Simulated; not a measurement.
# In2Se2 bilayer (AB) in a perpendicular field, part 2 of 4

Wanted: the out-of-plane response of the In2Se2 bilayer (AB). A positive field points along +c.

Plane-wave DFT, RPBE-D3(BJ), built-in PAW (the session's first sound run).

So far. Step 2 (Relaxation): The lattice constant a goes from 4.134 to 3.744 Å.

### 3. Single point, field 0

A sawtooth potential applies the field, turning back in the middle of the vacuum. With the dipole correction the typed value is the field outside the slab. The induced dipole is small, so the SCF threshold is tight.

The cell differs from the one that the last finished run ended in (c 50.572 → 31.328 Å).

Contents of input.yaml:

```yaml
crystal:
  lattice:
    - [3.7438649203, 0.0, 0.0]
    - [-1.8719324602, 3.2422821293, 0.0]
    - [0.0, 0.0, 31.3284760187]
  atoms:
    - { symbol: Se, position: [0.3333333333, 0.6666666667, 0.2872785767] }
    - { symbol: In, position: [0.0, 0.0, 0.3321957952] }
    - { symbol: In, position: [0.0, 0.0, 0.4184021657] }
    - { symbol: Se, position: [0.3333333333, 0.6666666667, 0.4631936841] }
    - { symbol: Se, position: [0.6666666667, 0.3333333333, 0.536603558] }
    - { symbol: In, position: [0.3333333333, 0.6666666667, 0.5815706641] }
    - { symbol: In, position: [0.3333333333, 0.6666666667, 0.6678031262] }
    - { symbol: Se, position: [0.6666666667, 0.3333333333, 0.7127214233] }
kpoints:
  mp_grid: { grid: [12, 12, 1] }
  band_path:
    path: [[0, 0, 0], [0.5, 0, 0], [0.33333333, 0.33333333, 0], [0, 0, 0]]
    npoints: 16
hamiltonian:
  xc: rpbe
  dispersion: d3bj
scf:
  occupations: { method: fermi_dirac, width: 0.05 }
  convergence: { dr2_threshold: 1.0e-10 }
efield:
  axis: 3
  dipole_correction: true
  ramp_position: 0.97
  ramp_width: 0.06
  amplitude: 0
output:
  dos: { projected: true, e_range: [-6, 5] }
  bader: true
  write_potential: true
  write_density: true
  volumetric_format: npy
  elf: true
```

Started as:

```bash
$ dft run input.yaml --threads 8 --pin off --max-ram 12288MiB --backend cpu --events-out ev --progress --plain --runs-dir out
```

Numbers of over 12 decimals in the logs are rounded to 6 here.

Output:

```text
[...]
Crystal: 8 atoms, lattice volume = 380.286 Å³
Basis set: ecut = 420 eV, 7485 PW (Γ)
Bands: 70, of which v1, the nominal top of the filled ones, is band 58 counted from 1 (57 counted from 0)
Symmetry: 6 space group operations
[...]
k-points: 19 of 144 (time reversal used)
[...]
SCF iter   1: F=—  HF=-44340.877705 eV  |F-HF|=—  |Δ(HF+E_count)|=         —  Δρ=2.20e-3  dr2=5.75e-2  ethr=1.77e-3  p=-0.001 e·Å  D=-4.91e-4 V/Å  ΔV_dip=0.02 eV  dr2_dipole=1.26e-3  V_vac-E_F(+/−)=4.88/4.86 eV  ⟨swp⟩=8.0  Hψ=5881  notcnv=0  defer=14
efield: sawtooth ramp at fractional position 0.9700 (set: `efield.ramp_position`, or a place that a band, a saddle search or an elastic batch's reference lends), width 0.0600; the density the first Hamiltonian is built on has a dipole p = -0.001 e·Å; the dipole correction subtracts the counter field D = -4.91e-4 V/Å, which shifts the + side's vacuum level by +0.02 eV against the − side's; the planar-averaged density in the ramp window peaks in size at 1.1e-5 e/Å³
[...]
SCF iter   2: F=—  HF=-44340.875053 eV  |F-HF|=—  |Δ(HF+E_count)|=   2.65e-3  Δρ=1.20e-3  dr2=5.53e-2  ethr=4.96e-5  p=0.015 e·Å  D=7.17e-3 V/Å  ΔV_dip=-0.22 eV  dr2_dipole=4.98e-3  V_vac-E_F(+/−)=4.45/4.68 eV  ⟨swp⟩=3.5  Hψ=2426  notcnv=0  defer=96
[...]
SCF iter  14: F=-44340.870219 eV  HF=-44340.870219 eV  |F-HF|=2.69e-10  |Δ(HF+E_count)|=  7.28e-11  Δρ=5.50e-8  dr2=9.02e-11  ethr=1.00e-12  p=0.004 e·Å  D=2.07e-3 V/Å  ΔV_dip=-0.06 eV  dr2_dipole=1.13e-11  V_vac-E_F(+/−)=4.61/4.67 eV  ⟨swp⟩=10.6  Hψ=4083  notcnv=0
SCF 1 converged in 14 iterations: F = -44340.870219 eV  dr2 = 9.02e-11
[...]
NSCF: frozen V_eff on 49 k-points
efield: sawtooth ramp at fractional position 0.9700 (kept from the solve that this one continues, or follows in the run), width 0.0600; the density the first Hamiltonian is built on has a dipole p = 0.004 e·Å; the dipole correction subtracts the counter field D = 2.07e-3 V/Å, which shifts the + side's vacuum level by -0.06 eV against the − side's; the planar-averaged density in the ramp window peaks in size at 6.4e-6 e/Å³
WARN: The output density's exchange-correlation potential varies sharply where the density is thin. Do not read a vacuum level from v_tot or v_xc, or from such a field of the output density. On a cell that repeats whose density bears no net charge and no dipole along the vacuum's axis use v_es (v_loc + v_h of the components); under efield.dipole_correction with no amplitude use v_es + v_field, which holds any externa [...]
SCF converged after 14 iterations
Free energy (F): -44340.870219 eV
[...]
Internal energy: -44340.870219 eV  (E = F + TS)
E sigma→0 (E₀):  -44340.870219 eV
Entropy (-TS):   -0.000000 eV (-0.000 meV/atom)
Fermi energy:    2.962631 eV
Dipole field:    D = 0.002069 V/Å  (p = 0.004349 e·Å, saw-weighted, corrected)
Work function:   Φ+ = 4.6094 eV   Φ− = 4.6742 eV
Levels:          The Fermi level and band energies are counted from a zero that moves with the ramp; work functions are not
[...]
--- Band table (eV; the first three rows and the last of 19) ---
  k-point 0: bands = [... 54 lower, 1.9397, 1.9397, 1.9931, 1.9931, 3.9527, 4.8736, 5.7373, 6.0824, ... 8 higher]
  k-point 1: bands = [... 54 lower, 1.7820, 1.8437, 1.9247, 2.0769, 4.3657, 5.0904, 6.1855, 6.2552, ... 8 higher]
  k-point 2: bands = [... 54 lower, 1.5184, 1.5843, 1.7369, 2.1643, 4.8651, 5.1459, 5.9384, 6.1639, ... 8 higher]
  k-point 18: bands = [... 54 lower, 0.0906, 0.3180, 0.4518, 0.8562, 3.7134, 3.9858, 5.0583, 5.1475, ... 8 higher]
--- Bader charges: 8 sites ---
  site symbol  charge [e]  shift [e]
     0     Se     -0.6971     0.0022
     1     In      0.6987     0.0022
     2     In      0.6716     0.0022
     3     Se     -0.6794     0.0022
     4     Se     -0.6707     0.0021
     5     In      0.6746     0.0021
     6     In      0.6997     0.0022
     7     Se     -0.6973     0.0022
  estimated error of the sums over rays = 3.3e-4 e
```

Elapsed: 27 s, on 8 threads of Arm Neoverse V2, shared host; peak memory 2 GiB; 3.5 min of CPU time.

This step gave:

```
dipole along the normal            : 0.004349 e·Å
gap along the path                 : 1.521 eV
smallest direct gap along the path : 1.960 eV
step between the vacuum levels     : -0.06484 eV
ionisation energy, upper face      : 5.380 eV
electron affinity, upper face      : 3.859 eV
ionisation energy, lower face      : 5.445 eV
gap, the smaller of path and mesh  : 1.521 eV
```

Running mean over a fixed 2.8 Å (it still follows the layers) of the planar mean; the ramp of the sawtooth is left out. The electron's electrostatic potential energy less the Fermi level by z:

| z (Å) | electron's electrostatic potential energy less the Fermi level (eV) |
| --- | --- |
| 4 | 4.67 |
| 5 | 4.67 |
| 6 | 4.63 |
| 7 | 3.85 |
| 8 | 0.963 |
| 9 | -3.45 |
| 10 | -5.96 |
| 11 | -4.37 |
| 12 | -4.09 |
| 13 | -5.27 |
| 14 | -5.79 |
| 15 | -2.64 |
| 16 | -2.16 |
| 17 | -4.75 |
| 18 | -5.91 |
| 19 | -4.27 |
| 20 | -4.17 |
| 21 | -5.58 |
| 22 | -4.99 |
| 23 | -0.390 |
| 24 | 2.97 |
| 25 | 4.50 |
| 26 | 4.60 |
| 27 | 4.61 |
| 28 | 4.61 |

The density of states has structure finer than the step of the table below, so its rows give means over 0.25 eV, whole bins alone (the curve runs from -6 to 2.74 eV). Peaks (eV: height): -4.070: 19.1, -3.570: 8.80, -2.640: 17.8, -2.310: 15.3, -2.060: 13.7, 2.020: 8.47, 2.160: 11.3.

The density of states by energy, zero at the Fermi level of the run, which the smearing sets inside the gap; means over each step:

energy (eV), density of states (states/eV a cell) and a bar:
```
    -5.75        1.9 ######
    -5.50        1.6 #####
    -5.25        3.0 ##########
    -5.00        2.3 ########
    -4.75        4.1 ##############
    -4.50        2.0 #######
    -4.25        2.3 ########
    -4.00        5.5 ###################
    -3.75        4.3 ###############
    -3.50        6.2 #####################
    -3.25        4.9 #################
    -3.00        6.3 #####################
    -2.75        6.3 #####################
    -2.50        7.5 ##########################
    -2.25        8.8 ##############################
    -2.00        7.6 ##########################
    -1.75        6.5 ######################
    -1.50        4.1 ##############
    -1.25        2.6 #########
    -1.00        1.6 #####
    -0.75        1.0 ###
    -0.50        0.0 
    -0.25        0.0 
     0.00        0.0 
     0.25        0.0 
     0.50        0.0 
     0.75        0.7 ##
     1.00        3.2 ###########
     1.25        3.4 ###########
     1.50        2.5 #########
     1.75        4.8 ################
     2.00        5.8 ####################
     2.25        5.6 ###################
     2.50        2.9 ##########
```

Projected DOS per atom over height of the atomic layer and energy from the Fermi level. Layers: Se In In Se Se In In Se from below.

Ten even steps from '0' (0.00 states/eV) to '9' (1.68 states/eV), each cell a mean:
```
12211221
35533443
23322442
12211221
11211211
00000000
00000000
00000000
00000000
20022001
41143104
72366227
93377339
82356228
72255227
62144127
42133125
22233112
00145211
11143111
11022011
21111011
```
Columns: height of the atomic layer (Å) from 9 to 22.3 (not evenly spaced); rows upwards: energy from the Fermi level (eV) from -5.96 to 2.68.

The electronic bands at the labelled points (eV, zero at the Fermi level of the run, which the smearing sets inside the gap):

| point | band 55 | band 56 | band 57 | band 58 | band 59 | band 60 | band 61 | band 62 |
| --- | --- | --- | --- | --- | --- | --- | --- | --- |
| Γ | -1.02 | -1.02 | -0.97 | -0.97 | 0.99 | 1.91 | 2.77 | 3.12 |
| halfway | -1.73 | -1.70 | -1.49 | -1.11 | 1.78 | 1.91 | 2.23 | 2.56 |
| M | -2.33 | -2.26 | -2.25 | -1.98 | 0.76 | 0.87 | 1.58 | 1.92 |
| halfway | -2.93 | -2.71 | -2.30 | -2.06 | 1.03 | 1.25 | 1.74 | 2.16 |
| K | -2.87 | -2.64 | -2.51 | -2.11 | 0.75 | 1.02 | 2.10 | 2.18 |
| halfway | -2.36 | -2.25 | -1.62 | -1.13 | 2.02 | 2.26 | 2.32 | 2.57 |
| Γ | -1.02 | -1.02 | -0.97 | -0.97 | 0.99 | 1.91 | 2.77 | 3.12 |

Valence density in the ca plane at fractional y = 0.667, with atoms of Se and In within 0.2 Å of it. It is the smooth field of the valence electrons, not physical close to the nuclei.

Values in e/Å³, 6 rows by 16 columns, each cell a mean:
```
 0  0  0  0  0  0  0  0  0  0  0  0  0  0  0  0
 0  0  0  0  0  0  0  0  0  0  0  0  0  0  0  0
 0  0  0  0  0  0  0  1  0  0  0  0  1  1  0  0
 0  0  0  0  0  0  1 15  1  0  0  0  7 10  0  0
 0  0  0  0  0  0  1  9  1  0  0  0  4  6  0  0
 0  0  0  0  0  0  0  1  0  0  0  0  0  0  0  0
```
Columns run along c (16.0 Å, from fractional 0.05 to 0.57 of the cell), rows up along a (3.7 Å). Atoms in or near the plane, at fractional coordinates: Se at (0.29, 0.33), Se at (0.46, 0.33).

Electrostatic potential energy in the ca plane at fractional y = 0.667, with atoms of Se and In within 0.2 Å of it. With pseudopotentials it is smooth inside the atoms' cores, unlike the true potential.

Values in eV, 6 rows by 16 columns, each cell a mean:
```
  8   8   8   8   8   8   7   5  -2  -1   3  -4   1   5   4   0
  8   8   8   8   8   7   7   4  -1   0   3  -2   1   5   4   0
  8   8   8   8   8   7   2 -10  -1   4   5   3  -7  -7   5   1
  8   8   8   8   8   7  -5  -8  -7   5   6   4 -11 -11   3  -3
  8   8   8   8   8   7  -3 -11  -6   5   5   4 -12 -12   4  -1
  8   8   8   8   8   7   5  -5   0   3   4   1  -3  -2   5   2
```
Columns run along c (16.0 Å, from fractional 0.05 to 0.57 of the cell; values clipped at the 3rd and 97th percentile), rows up along a (3.7 Å). Atoms in or near the plane, at fractional coordinates: Se at (0.29, 0.33), Se at (0.46, 0.33).

ELF in the ca plane at fractional y = 0.667, with atoms of Se and In within 0.2 Å of it. It is the smooth field of the valence electrons, not physical close to the nuclei.

Ten even steps from '0' (0.00) to '9' (0.85), each cell a mean:
```
00000000000000000122332222345432223321036887
00000000000000000000112222355432222110047887
00000000000000001234443222345432224432126787
00000000000000024688887432233222357886313565
00000000000000247999888742111113588899721232
00000000000001368998458752100013687469941112
00000000000001369996237752000013675238951012
00000000000001358998568752100013687569941112
00000000000000247899998642111123578999621232
00000000000000013578876422233322357876213665
```
Columns run along c (16.0 Å, from fractional 0.05 to 0.57 of the cell), rows up along a (3.7 Å). Atoms in or near the plane, at fractional coordinates: Se at (0.29, 0.33), Se at (0.46, 0.33).

The gap is 1.52 eV, with the valence edge 5.38 eV and the conduction edge 3.86 eV under the upper vacuum level.

### 4. Atoms held, field 0.05 V/Å

Changes to input.yaml since step 3:

```diff
@@ -30,6 +30,4 @@
   ramp_width: 0.06
-  amplitude: 0
+  amplitude: 0.05
 output:
-  dos: { projected: true, e_range: [-6, 5] }
-  bader: true
   write_potential: true
@@ -37,2 +35 @@
   volumetric_format: npy
-  elf: true
```

Output:

```text
[...]
Crystal: 8 atoms, lattice volume = 380.286 Å³
Basis set: ecut = 420 eV, 7485 PW (Γ)
Bands: 70, of which v1, the nominal top of the filled ones, is band 58 counted from 1 (57 counted from 0)
Symmetry: 6 space group operations
[...]
k-points: 19 of 144 (time reversal used)
[...]
k-point 0: bands = [... 54 lower, 1.9279, 1.9279, 1.9867, 1.9867, 3.9515, 4.8762, 5.7336, 6.0831, ... 8 higher]
  k-point 1: bands = [... 54 lower, 1.8015, 1.8262, 1.9221, 2.0767, 4.3650, 5.0919, 6.1827, 6.2555, ... 8 higher]
  k-point 2: bands = [... 54 lower, 1.5379, 1.5654, 1.7358, 2.1637, 4.8682, 5.1418, 5.9451, 6.1578, ... 8 higher]
  k-point 18: bands = [... 54 lower, 0.0688, 0.3291, 0.4370, 0.8630, 3.7256, 3.9715, 5.0635, 5.1394, ... 8 higher]
[key lines of the parts left out:]
SCF converged after 16 iterations
Free energy (F): -44340.871666 eV
Fermi energy:    2.964615 eV
Dipole field:    D = 0.025477 V/Å  (p = 0.053542 e·Å, saw-weighted, corrected)
```

It took 20 s on 8 threads; peak memory 1.8 GiB; 2.6 min of CPU time.

The dipole is 0.0535 e·Å, 0.0492 e·Å from its value without field, and the gap 1.531 eV.

### 5. Single point, field -0.05 V/Å

Changes to input.yaml since step 4:

```diff
@@ -30,3 +30,3 @@
   ramp_width: 0.06
-  amplitude: 0.05
+  amplitude: -0.05
 output:
```

Output:

```text
[...]
Crystal: 8 atoms, lattice volume = 380.286 Å³
Basis set: ecut = 420 eV, 7485 PW (Γ)
Bands: 70, of which v1, the nominal top of the filled ones, is band 58 counted from 1 (57 counted from 0)
Symmetry: 6 space group operations
[...]
k-points: 19 of 144 (time reversal used)
[...]
k-point 0: bands = [... 54 lower, 1.9497, 1.9497, 2.0056, 2.0056, 3.9530, 4.8706, 5.7406, 6.0820, ... 8 higher]
  k-point 1: bands = [... 54 lower, 1.7593, 1.8614, 1.9300, 2.0770, 4.3652, 5.0891, 6.1835, 6.2589, ... 8 higher]
  k-point 2: bands = [... 54 lower, 1.4957, 1.6052, 1.7388, 2.1649, 4.8597, 5.1513, 5.9302, 6.1708, ... 8 higher]
  k-point 18: bands = [... 54 lower, 0.1122, 0.3072, 0.4663, 0.8495, 3.7008, 3.9998, 5.0522, 5.1552, ... 8 higher]
[key lines of the parts left out:]
SCF converged after 16 iterations
Free energy (F): -44340.871230 eV
Fermi energy:    2.960025 eV
Dipole field:    D = -0.021329 V/Å  (p = -0.044824 e·Å, saw-weighted, corrected)
```

Wall time 20 s (8 threads); peak memory 1.8 GiB.

The dipole is -0.0448 e·Å, -0.0492 e·Å from its value without field, and the gap 1.508 eV.

### 6. Atoms held, field 0.1 V/Å

Changes to input.yaml since step 5:

```diff
@@ -30,3 +30,3 @@
   ramp_width: 0.06
-  amplitude: -0.05
+  amplitude: 0.1
 output:
```

Output:

```text
[...]
Crystal: 8 atoms, lattice volume = 380.286 Å³
Basis set: ecut = 420 eV, 7485 PW (Γ)
Bands: 70, of which v1, the nominal top of the filled ones, is band 58 counted from 1 (57 counted from 0)
Symmetry: 6 space group operations
[...]
k-points: 19 of 144 (time reversal used)
[...]
k-point 0: bands = [... 54 lower, 1.9330, 1.9330, 1.9859, 1.9859, 3.9493, 4.8784, 5.7296, 6.0839, ... 8 higher]
  k-point 1: bands = [... 54 lower, 1.7961, 1.8312, 1.9214, 2.0767, 4.3631, 5.0935, 6.1755, 6.2592, ... 8 higher]
  k-point 2: bands = [... 54 lower, 1.5332, 1.5695, 1.7353, 2.1632, 4.8689, 5.1391, 5.9499, 6.1529, ... 8 higher]
  k-point 18: bands = [... 54 lower, 0.0468, 0.3407, 0.4221, 0.8700, 3.7375, 3.9569, 5.0680, 5.1310, ... 8 higher]
[key lines of the parts left out:]
SCF converged after 17 iterations
Free energy (F): -44340.875572 eV
Fermi energy:    2.965927 eV
Dipole field:    D = 0.048874 V/Å  (p = 0.102714 e·Å, saw-weighted, corrected)
```

Elapsed: 20 s, on 8 threads; peak memory 1.8 GiB; 2.6 min of CPU time.

The dipole is 0.103 e·Å, 0.0984 e·Å from its value without field, and the gap 1.532 eV.

### 7. Atoms held, field 0.2 V/Å

Changes to input.yaml since step 6:

```diff
@@ -30,3 +30,3 @@
   ramp_width: 0.06
-  amplitude: 0.1
+  amplitude: 0.2
 output:
```

Output:

```text
[...]
Crystal: 8 atoms, lattice volume = 380.286 Å³
Basis set: ecut = 420 eV, 7485 PW (Γ)
Bands: 70, of which v1, the nominal top of the filled ones, is band 58 counted from 1 (57 counted from 0)
Symmetry: 6 space group operations
[...]
k-points: 19 of 144 (time reversal used)
[...]
k-point 0: bands = [... 54 lower, 1.9538, 1.9538, 2.0044, 2.0044, 3.9422, 4.8816, 5.7204, 6.0864, ... 8 higher]
  k-point 1: bands = [... 54 lower, 1.7514, 1.8666, 1.9274, 2.0767, 4.3555, 5.0968, 6.1509, 6.2725, ... 8 higher]
  k-point 2: bands = [... 54 lower, 1.4884, 1.6099, 1.7365, 2.1625, 4.8626, 5.1382, 5.9529, 6.1474, ... 8 higher]
  k-point 18: bands = [... 54 lower, 0.0027, 0.3650, 0.3918, 0.8841, 3.7604, 3.9270, 5.0744, 5.1134, ... 8 higher]
[key lines of the parts left out:]
SCF converged after 17 iterations
Free energy (F): -44340.890761 eV
Fermi energy:    2.966426 eV
Dipole field:    D = 0.095683 V/Å  (p = 0.201086 e·Å, saw-weighted, corrected)
```

It took 20 s on 8 threads; peak memory 1.8 GiB; 2.6 min of CPU time.

The dipole is 0.201 e·Å, 0.197 e·Å from its value without field, and the gap 1.528 eV.

### 8. Atoms held, field 0.3 V/Å

Changes to input.yaml since step 7:

```diff
@@ -30,4 +30,6 @@
   ramp_width: 0.06
-  amplitude: 0.2
+  amplitude: 0.3
 output:
+  dos: { projected: true, e_range: [-6, 5] }
+  bader: true
   write_potential: true
@@ -35 +37,2 @@
   volumetric_format: npy
+  elf: true
```

Output:

```text
[...]
Crystal: 8 atoms, lattice volume = 380.286 Å³
Basis set: ecut = 420 eV, 7485 PW (Γ)
Bands: 70, of which v1, the nominal top of the filled ones, is band 58 counted from 1 (57 counted from 0)
Symmetry: 6 space group operations
[...]
k-points: 19 of 144 (time reversal used)
[...]
--- Bader charges: 8 sites ---
  site symbol  charge [e]  shift [e]
     0     Se     -0.7156     0.0022
     1     In      0.6953     0.0022
     2     In      0.6739     0.0022
     3     Se     -0.6716     0.0022
     4     Se     -0.6781     0.0021
     5     In      0.6720     0.0021
     6     In      0.7029     0.0022
     7     Se     -0.6788     0.0022
  estimated error of the sums over rays = 5.1e-4 e
[key lines of the parts left out:]
SCF converged after 17 iterations
Free energy (F): -44340.915790 eV
Fermi energy:    2.964094 eV
Dipole field:    D = 0.142510 V/Å  (p = 0.299499 e·Å, saw-weighted, corrected)
```

Run time: 28 s. Hardware: 8 threads; peak memory 2 GiB.

The dipole is 0.299 e·Å, 0.295 e·Å from its value without field, and the gap 1.520 eV.

[end of part 2 of 4]

[Logs are printed without paths, hosts, clocks, repeated set-up lines and the standing remarks that a program may print on its own settings, such as how far it seeks lower states.]

[Hosts, paths, dates, database ids (printed as entryN), source tags and the programs' standing remarks are cut or masked in the printed files.]

[Maps of the electrostatic potential energy from the program leave out the sawtooth potential of an applied field or a dipole correction, so their vacuum need not be flat; planar profiles and work functions include it.]

[The density of states shown here was stored with 400 of the rows of the run's finer table, so its peaks can read low, often by over a quarter, or be missed, and its means over a window can be off by a tenth or more.]
